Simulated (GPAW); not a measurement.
**A GW chain in GPAW: CaMg2Te3 (ordered alloy, started on the rocksalt lattice) (P-3m1)**

Aim: the G0W0 gap of CaMg2Te3 (ordered alloy, started on the rocksalt lattice) (P-3m1) on PBE, step by step.

Main program and level: GPAW 26.7.0; PBE and many-body steps on it, plane waves.

Report form: the programs' logs are mostly left out.

The structure was built from a prototype and need not be the compound's stable phase.

## Step 1: The starting structure

Symmetry: P-3m1, No. 164, trigonal system. Conventional cell: a = 4.327 Å, b = 4.327 Å, c = 10.590 Å, α = 90.00°, β = 90.00°, γ = 120.00°. Nearest to Mg lie 6 Te at 2.99 to 3.02 Å. Te has 6 Mg at 3.02 Å nearest. Nearest to Te lie 3 Mg at 2.99 Å and 3 Ca at 3.17 Å. Nearest to Ca lie 6 Te at 3.17 Å. Farther neighbours and most contacts between anions are not listed.

The structure was relaxed with PBE. The structure type comes from a generator and need not be one that this composition takes. The runs that relaxed it are not among those shown. Spin-orbit coupling is left out unless a step names it.

## Step 2: Ground state

This step: GPAW 26.7.0; DFT, PBE, plane waves, PAW.

The ground-state density comes first.

The input, run.py:

```python
import json
import numpy as np
from gpaw.mpi import world
from ase import Atoms
from gpaw import GPAW, PW, FermiDirac

atoms = Atoms(['Mg', 'Te', 'Mg', 'Te', 'Ca', 'Te'],
    cell=[[4.3269167734, 0.0000000000, 0.0000000000],
      [-2.1634583867, 3.7472198458, 0.0000000000],
      [0.0000000000, 0.0000000000, 10.5900990619]],
    scaled_positions=[[0.6666666667, 0.3333333333, 0.6609705606],
      [0.0000000000, 1.0000000000, 0.5000000000],
      [0.3333333333, 0.6666666667, 0.3390294394],
      [0.6666666667, 0.3333333333, 0.1840341939],
      [0.0000000000, 1.0000000000, 0.0000000000],
      [0.3333333333, 0.6666666667, 0.8159658061]],
    pbc=(True, True, True))
calc = GPAW(mode=PW(450),
    xc='PBE',
    kpts={'size': (6, 6, 2), 'gamma': True},
    occupations=FermiDirac(0.001),
    nbands=-9,
    convergence={'density': 1e-6, 'bands': -3},
    maxiter=100,
    txt='gs.txt')
atoms.calc = calc
res = {'energy': atoms.get_potential_energy()}
kpts = calc.get_ibz_k_points()
res['kpts'] = kpts
res['eigenvalues'] = [calc.get_eigenvalues(kpt=k) for k in range(len(kpts))]
res['n_electrons'] = calc.get_number_of_electrons()
calc.write('gs.gpw')

if world.rank == 0:
    with open('result.json', 'w') as f:
        json.dump(res, f, default=lambda x: x.tolist())
```

Command:

```bash
mpirun -n 4 gpaw python run.py
```

Wall time 32 s (4 MPI ranks of Arm Neoverse V1, shared host); peak memory 0.83 GiB.

Numbers from this step:

- total energy: -21.30 eV
- gap: 1.057 eV
- k of the valence top: 0, 0, 0
- k of the conduction bottom: 0.5, 0.5, 0
- least direct gap: 1.741 eV

The gap is indirect, with the least direct gap 0.68 eV higher.

## Step 3: Empty states on the mesh, 3×3×1 mesh, 147 bands

The sums over transitions need many empty states on a uniform mesh; this step solves for them.

The input, run.py:

```python
import json
import numpy as np
from gpaw.mpi import world
from gpaw import GPAW

calc = GPAW('gs.gpw').fixed_density(kpts={'size': (3, 3, 1), 'gamma': True},
    nbands=171,
    convergence={'bands': 147},
    txt='nscf.txt')
calc.write('full.gpw', mode='all')
res = {}
kpts = calc.get_ibz_k_points()
res['kpts'] = kpts
res['eigenvalues'] = [calc.get_eigenvalues(kpt=k) for k in range(len(kpts))]
res['n_electrons'] = calc.get_number_of_electrons()

if world.rank == 0:
    with open('result.json', 'w') as f:
        json.dump(res, f, default=lambda x: x.tolist())
```

Command:

```bash
mpirun -n 4 gpaw python run.py
```

Wall time 25 s (4 MPI ranks); peak memory 0.75 GiB; 100 s of CPU time.

This step gave:

- gap: 1.730 eV
- k of the valence top: 0, 0, 0
- k of the conduction bottom: 0.3333, 0, 0
- least direct gap: 2.076 eV
- k points computed: 3
- lowest point of the top converged band, above the valence top: 37.87 eV

On this mesh the gap is 1.730 eV. The earlier step found 1.057 eV, so this mesh misses an edge.

## Step 4: Screening and self-energy, 3×3×1 mesh, 137 bands, screening to 50 eV

G0W0 replaces the xc potential by the self-energy, built once from these orbitals. Only a window of levels is corrected, while the sums run over the empty bands that the input names.

This step: G0W0 on PBE, plane waves, PAW.

The input, run.py:

```python
import json
import numpy as np
from gpaw.mpi import world
from gpaw.response.g0w0 import G0W0

gw = G0W0('full.gpw',
    filename='gw',
    kpts=[0, 1],
    bands=(22, 26),
    ecut=50,
    nbands=137,
    integrate_gamma='WS',
    ppa=True)
gw.calculate()
res = {mode: {k: v for k, v in r.items() if k != 'sigma_eskwn'}
       for mode, r in gw.all_results.items()}

if world.rank == 0:
    with open('result.json', 'w') as f:
        json.dump(res, f, default=lambda x: x.tolist())
```

Command:

```bash
mpirun -n 4 gpaw python run.py
```

Run time: 17 s. Hardware: 4 MPI ranks; peak memory 1.5 GiB; 67 s of CPU time.

Numbers from this step:

```yaml
g0w0_gap_on_the_points_computed: 2.293 eV
least_direct_g0w0_gap_on_the_computed_points: 2.929 eV
z_at_the_valence_top: 0.7913
z_at_the_conduction_bottom: 0.7983
starting_gap_on_the_mesh: 1.730 eV
k_of_the_valence_top: 0, 0, 0
k_of_the_conduction_bottom: 0.3333, 0, 0
```

The gap on the mesh goes from 1.73 eV to 2.29 eV, a correction of +0.56 eV. The start differs from the 1.06 eV found before because the two sample other k points.

Limits: finite bands, cutoff and mesh; no spin-orbit coupling; coarse k mesh. v1 is the top filled band, c1 the lowest empty one. Levels before and after the correction, in eV, zero at the valence-band top of each column:

|  | conduction bottom | valence top |
| --- | --- | --- |
| Kohn-Sham | 1.73 | 0.00 |
| G0W0 | 2.29 | 0.00 |

|  | level | energy (eV) |
| --- | --- | --- |
| Kohn-Sham | Γ v2 | -0.109 |
| Kohn-Sham | Γ v1 | 0.000 |
| Kohn-Sham | Γ c1 | 2.076 |
| Kohn-Sham | Γ c2 | 2.868 |
| Kohn-Sham | (0.333 0 0) v2 | -0.797 |
| Kohn-Sham | (0.333 0 0) v1 | -0.566 |
| Kohn-Sham | (0.333 0 0) c1 | 1.730 |
| Kohn-Sham | (0.333 0 0) c2 | 2.336 |
| G0W0 | Γ v2 | -0.161 |
| G0W0 | Γ v1 | 0.000 |
| G0W0 | Γ c1 | 2.929 |
| G0W0 | Γ c2 | 3.847 |
| G0W0 | (0.333 0 0) v2 | -0.872 |
| G0W0 | (0.333 0 0) v1 | -0.680 |
| G0W0 | (0.333 0 0) c1 | 2.293 |
| G0W0 | (0.333 0 0) c2 | 3.422 |

## Step 5: Where the time went

Times are wall times on 4 MPI ranks of Arm Neoverse V1, shared host, good to a factor of about two.

| step | time | share | memory (GiB) |
| --- | --- | --- | --- |
| ground state | 32 s | 44 % | 0.83 |
| empty states on the mesh | 25 s | 34 % | 0.75 |
| screening and self-energy | 17 s | 23 % | 1.5 |

## Step 6: Summary of results

| Quantity | Value |
| --- | --- |
| PBE gap | 1.06 eV, indirect |
| G0W0 gap on the mesh | 2.29 eV |
| G0W0 gap over the zone (rigid shift) | 1.62 eV |
| GW settings | 3×3×1 mesh, 137 bands, screening to 50 eV, Godby-Needs plasmon pole |
| known limits | not at the basis limit; no spin-orbit coupling; coarse k mesh |

What this shows: G0W0 moves the gap on the mesh from 1.73 eV to 2.29 eV (+0.56 eV), with Z of 0.79 and 0.80 at the edges. The mesh misses the band edges by 0.67 eV in all; a rigid shift gives 1.62 eV for the zone. Only 2 of the mesh's irreducible points were corrected, so a valley elsewhere could overtake. Bands and cutoff are finite, so the gap is not at the basis limit. The miss can reach some tenths of an eV and take either sign; the mesh is an error of its own. These stock PAW sets were not made for GW; the filled d or f shell of Te lies in the frozen core, which bears on start and correction. In the G0W0 run levels were corrected at 2 k points alone, so a gap called «on the mesh» is the least over those, and an edge elsewhere would be missed. A denser mesh or path gives a starting gap of 1.06 eV: the GW mesh misses a band edge, so its gaps are not the fundamental one. The 3×3×1 mesh is coarse for this cell, which bears on the long-range parts of exchange and screening. The many-body steps are scalar-relativistic: spin-orbit coupling is not in them.

[Paths, hosts, dates, memory and timing lines, banners, echoed tables and standing remarks are left out of the program output.]

[Logs are printed without paths, hosts, clocks, repeated set-up lines and the standing remarks that a program may print on its own settings, such as how far it seeks lower states.]

[Runs of the session that timed out or met a known fault of the program may be left out.]

[Hosts, paths, dates, database ids (printed as entryN), source tags and the programs' standing remarks are cut or masked in the printed files.]
